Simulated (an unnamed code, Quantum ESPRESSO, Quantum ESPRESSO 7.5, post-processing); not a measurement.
## Ballistic transmission: 3 layers of hexagonal BN between Cu(111) leads, 3.2 Å off each face

Aim: the zero-bias transmission with pwcond for this junction: 3 layers of hexagonal BN between Cu(111) leads, 3.2 Å off each face.

Calculated with Quantum ESPRESSO 7.5; plane-wave DFT, LDA, GBRV ultrasoft pseudopotentials (cross-check by the unnamed code with PAW datasets).

Report form: the programs' logs are mostly left out.

### 1. Starting point

The cell holds 19 atoms: 13 Cu, 3 B and 3 N. Its edges and angles: a = 2.574 Å, b = 2.574 Å, c = 38.279 Å, α = 90.0°, β = 90.0°, γ = 60.0°. It derives from BN. Regions: left lead, 6 atoms (6 Cu); channel, 7 atoms (3 B, 3 N and 1 Cu); right lead, 6 atoms (6 Cu). The structure is stacked along c, and the current runs across the ab planes.

This run has no spin polarisation although its electron count is odd. A spin-polarised state was not tried and may lie lower.

### 2. SCF with pw.x

One periodic cell holds a stretch of lead, the junction and more lead; the atoms stay as built.

File scf.in:

```
&control
  prefix = 'scf'
  outdir = './out'
  pseudo_dir = './pseudo'
  calculation = 'scf'
  tprnfor = .true.
/
&system
  ibrav = 0
  nat = 19
  ntyp = 3
  ecutwfc = 40
  ecutrho = 200
  occupations = 'smearing'
  smearing = 'mv'
  degauss = 0.01
/
&electrons
  conv_thr = 1e-07
  mixing_beta = 0.25
  electron_maxstep = 120
  mixing_mode = 'local-TF'
/
ATOMIC_SPECIES
  Cu  63.5460  cu_lda_v1.2.uspp.F.UPF
  B   10.8100  b_lda_v1.4.uspp.F.UPF
  N   14.0070  n_lda_v1.2.uspp.F.UPF
CELL_PARAMETERS angstrom
  2.57386868351903 0.00000000000000 0.00000000000000
  1.28693434175952 2.22903566593269 0.00000000000000
  0.00000000000000 0.00000000000000 38.27865975820286
ATOMIC_POSITIONS crystal
  Cu  0.000000000000 0.000000000000 0.000000000000
  Cu  0.333333333000 0.333333333000 0.054901477563
  Cu  0.666666667000 0.666666667000 0.109802955126
  Cu  0.000000000000 0.000000000000 0.164704432688
  Cu  0.333333333000 0.333333333000 0.219605910251
  Cu  0.666666667000 0.666666667000 0.274507387814
  B   0.666666667000 0.666666667000 0.358104881044
  N   0.000000000000 0.000000000000 0.358104881044
  B   0.000000000000 0.000000000000 0.445098522437
  N   0.666666667000 0.666666667000 0.445098522437
  B   0.666666667000 0.666666667000 0.532092163830
  N   0.000000000000 0.000000000000 0.532092163830
  Cu  0.666666667000 0.666666667000 0.615689657060
  Cu  0.000000000000 0.000000000000 0.670591134623
  Cu  0.333333333000 0.333333333000 0.725492612186
  Cu  0.666666667000 0.666666667000 0.780394089749
  Cu  0.000000000000 0.000000000000 0.835295567312
  Cu  0.333333333000 0.333333333000 0.890197044874
  Cu  0.666666667000 0.666666667000 0.945098522437
K_POINTS automatic
  11 11 1 0 0 0
```

Started as:

```
> OMP_NUM_THREADS=1 mpirun -n 4 pw.x -nk 4 -in scf.in > scf.out
```

Read from the output:

* free energy: -72466.0905 eV
* Fermi energy: 12.37 eV

The run needed 65 iterations to bring the estimated error under 1e-07 Ry; the largest force on any atom, held or free, is 0.59 eV/Å.

### 3. The open system

prefixt takes both regions from one run: the lead from 0 to bdl, the scattering region from bdl to bds (units of alat). ikind = 1 puts the same lead on both sides. The program's T_tot counts both spins in a run without spin; the tables below give T per spin.

File cond.in:

```
&inputcond
  outdir = './out'
  prefixt = 'scf'
  tran_file = 'cond.dat'
  bdl = 2.4494897430
  bds = 14.8720329072
  ikind = 1
  ewind = 4.0
  epsproj = 1e-05
  nz1 = 7
  energy0 = 0.4
  denergy = -0.4
/
10
  0.00000000 0.00000000 0.01562500
  0.00000000 0.12500000 0.09375000
  0.00000000 0.25000000 0.09375000
  0.00000000 0.37500000 0.09375000
  0.00000000 0.50000000 0.04687500
  0.12500000 0.25000000 0.09375000
  0.12500000 0.37500000 0.18750000
  0.12500000 0.50000000 0.18750000
  0.25000000 0.50000000 0.09375000
  0.25000000 0.62500000 0.09375000
3
```

Started as:

```
> OMP_NUM_THREADS=1 mpirun -n 4 pwcond.x -in cond.in > cond.out
```

Read from the output:

| Quantity | Value |
| --- | --- |
| lead channels at the Fermi level, one spin | 0.8906 |
| transmission at the Fermi level, one spin | 1.33e-4 |
| conductance | 1.33e-4 G₀ |

Per spin; mean over the k mesh across the current. Table of open channels, zone mean by energy, zero at the Fermi level:

```
energy (eV)  open channels, zone mean
     -0.400                     0.797
      0.000                     0.891
      0.400                     0.891
```

Per spin; mean over the k mesh across the current. Table of transmission, zone mean by energy, zero at the Fermi level:

```
energy (eV)  transmission, zone mean
     -0.400                   9.1e-5
      0.000                   1.3e-4
      0.400                   1.2e-4
```

At 0.000 eV; k in fractions of b1, b2. Transmission by k point:

```
   k1     k2   weight         t  channels
    0      0  0.01562         0         0
    0  0.125  0.09375  0.001043         1
    0   0.25  0.09375   1.15e-4         1
    0  0.375  0.09375   6.95e-6         1
    0    0.5  0.04688   1.20e-5         1
0.125   0.25  0.09375   1.92e-4         1
0.125  0.375   0.1875   2.76e-5         1
0.125    0.5   0.1875   9.50e-7         1
 0.25    0.5  0.09375   3.00e-7         1
 0.25  0.625  0.09375         0         0
```

At no point does T exceed the number of channels.

### 4. Transmission with pwcond.x, with nz1 = 3

How much does a setting matter? One run is repeated with a change.

cond.w.in, as its differences from the input of step 3:

```diff
@@ -3,3 +3,3 @@
   prefixt = 'scf'
-  tran_file = 'cond.dat'
+  tran_file = 'cond.w.dat'
   bdl = 2.4494897430
@@ -9,3 +9,3 @@
   epsproj = 1e-05
-  nz1 = 7
+  nz1 = 3
   energy0 = 0.4
```

Started as:

```
> OMP_NUM_THREADS=1 mpirun -n 4 pwcond.x -in cond.w.in > cond.w.out
```

The changed values were drawn from a wide range, not chosen for quality; the comparison shows what they did here together.

Beside the run it was changed from:

```
                                  quantity  this run  unchanged run  difference
 transmission at the Fermi level, one spin   1.34e-4        1.33e-4      1.2e-6
lead channels at the Fermi level, one spin    0.8906         0.8906           0
```

Over all energies T moves by up to 1.8e-5, at 0.4 eV.

The physical values in this table move by up to 0.87 %.

### 5. Cross-check with the unnamed code

A second code with its own PAW datasets, on the same atoms.

Level of this step: plane-wave DFT, LDA, unnamed-code PAW (unnamed code).

File input.yaml:

```yaml
crystal:
  lattice:
    - [2.5738686835, 0.0, 0.0]
    - [1.2869343418, 2.2290356659, 0.0]
    - [0.0, 0.0, 38.2786597582]
  atoms:
    - { symbol: Cu, position: [0.0, 0.0, 0.0] }
    - { symbol: Cu, position: [0.333333333, 0.333333333, 0.0549014776] }
    - { symbol: Cu, position: [0.666666667, 0.666666667, 0.1098029551] }
    - { symbol: Cu, position: [0.0, 0.0, 0.1647044327] }
    - { symbol: Cu, position: [0.333333333, 0.333333333, 0.2196059103] }
    - { symbol: Cu, position: [0.666666667, 0.666666667, 0.2745073878] }
    - { symbol: B, position: [0.666666667, 0.666666667, 0.358104881] }
    - { symbol: "N", position: [0.0, 0.0, 0.358104881] }
    - { symbol: B, position: [0.0, 0.0, 0.4450985224] }
    - { symbol: "N", position: [0.666666667, 0.666666667, 0.4450985224] }
    - { symbol: B, position: [0.666666667, 0.666666667, 0.5320921638] }
    - { symbol: "N", position: [0.0, 0.0, 0.5320921638] }
    - { symbol: Cu, position: [0.666666667, 0.666666667, 0.6156896571] }
    - { symbol: Cu, position: [0.0, 0.0, 0.6705911346] }
    - { symbol: Cu, position: [0.333333333, 0.333333333, 0.7254926122] }
    - { symbol: Cu, position: [0.666666667, 0.666666667, 0.7803940897] }
    - { symbol: Cu, position: [0.0, 0.0, 0.8352955673] }
    - { symbol: Cu, position: [0.333333333, 0.333333333, 0.8901970449] }
    - { symbol: Cu, position: [0.666666667, 0.666666667, 0.9450985224] }
kpoints:
  mp_grid: { grid: [11, 11, 1] }
hamiltonian:
  xc: lda
scf:
  occupations: { method: fermi_dirac, width: 0.1 }
  convergence: { dr2_threshold: 1.0e-08 }
output:
  transmission: { leads: [[0, 3]], e_range: [-0.4, 0.4], de: 0.4, kmesh: [8, 8] }
  write_potential: true
  write_density: true
  volumetric_format: npy
```

Started as:

```
> dft run input.yaml --threads 4 --pin off --max-ram 8192MiB --backend cpu --events-out ev --progress --plain --runs-dir out
```

It took 25 s on 4 threads; peak memory 1.2 GiB.

Read from the output:

- free energy: -86801.1031 eV
- energy at zero smearing: -86801.0417 eV
- smearing term TS: 0.1227 eV
- Fermi energy: 12.82 eV
- symmetry operations: 6
- transmission at the Fermi level, one spin: 1.21e-4
- step of the lead's Hamiltonian over a period: 14.6 meV

Per spin; mean over the k mesh across the current. Table of transmission, zone mean by energy, zero at the Fermi level:

```
energy (eV)  transmission, zone mean
     -0.400                   8.7e-5
      0.000                   1.2e-4
      0.400                   1.3e-4
```

Per spin; mean over the k mesh across the current. Table of open channels, zone mean by energy, zero at the Fermi level:

```
energy (eV)  open channels, zone mean
     -0.400                     0.797
      0.000                     0.891
      0.400                     0.891
```

The unnamed code finds T = 1.2e-4 against pwcond's 1.3e-4.

### 6. All levels side by side

All levels:

```
                   step  T at the Fermi level (per spin)  conductance (G0)  r.m.s. T(E) from the first  CPU time of the step (s)  peak memory (GiB)
                unnamed                          1.21e-4                 -                           0                     96.04              1.186
                 pwcond                          1.33e-4           1.33e-4                     1.04e-5                         -                  -
pwcond, changed setting                          1.34e-4           1.34e-4                     8.61e-6                         -                  -
```

Per spin; mean over the k mesh across the current. The transmission, zone mean by energy, zero at the Fermi level:

```
energy (eV)  unnamed  pwcond  pwcond, changed setting
     -0.400  8.7e-5  9.1e-5                   9.2e-5
      0.000  1.2e-4  1.3e-4                   1.3e-4
      0.400  1.3e-4  1.2e-4                   1.4e-4
```

### 7. By hand

The Landauer sum over the mesh, Σ w T = 0.0938 × 0.00104 + 0.0938 × 0.000192 + 0.0938 × 0.000115 + … = 1.33e-4.

G = 0.000133 × 77.48 µS = 0.0103 µS a cell. Times the area of 5.737 Å², the resistance-area product is A/G = 5564 fΩ m², the leads' contact resistance included.

Free electrons at 1 an atom (3 atoms in 36.2 Å³) have k_F = 1.349 1/Å and offer A k_F²/4π = 0.83 channels per spin; the lead has 0.89 on this mesh.

### 8. Outcome

| Quantity | Value |
| --- | --- |
| conductance from T at the Fermi level, a cell (G₀ = 2e²/h) | 1.3e-4 G₀ |
| conductance per area | 0.180 S/μm² |
| lead channels per spin | 0.89 |
| the same conductance by the unnamed code | 1.2e-4 G₀ |

The junction conducts 1.3e-4 G₀ a cell at the Fermi level (LDA, GBRV ultrasoft). At the Fermi level the junction passes 0.015 % of what the leads offer, the tunnelling regime. At the Fermi level pwcond and the unnamed code differ by 9.9 %. Points with over 2.5 times the mean carry 73 % of T, so the mean leans on few points, and the mesh was not tested. Over -0.4 to 0.4 eV, T lies between 9.1e-5 and 1.3e-4 per spin. The geometry is as built, not relaxed, and the leads are short. A semilocal barrier gap is too small, so real barriers mostly pass less.

[Logs are printed without paths, hosts, clocks, repeated set-up lines and the standing remarks that a program may print on its own settings, such as how far it seeks lower states.]

[Hosts, paths, dates, database ids (printed as entryN), source tags and the programs' standing remarks are cut or masked in the printed files.]

[Maps of the electrostatic potential energy from the unnamed code leave out the sawtooth potential of an applied field or a dipole correction, so their vacuum need not be flat; planar profiles and work functions include it.]
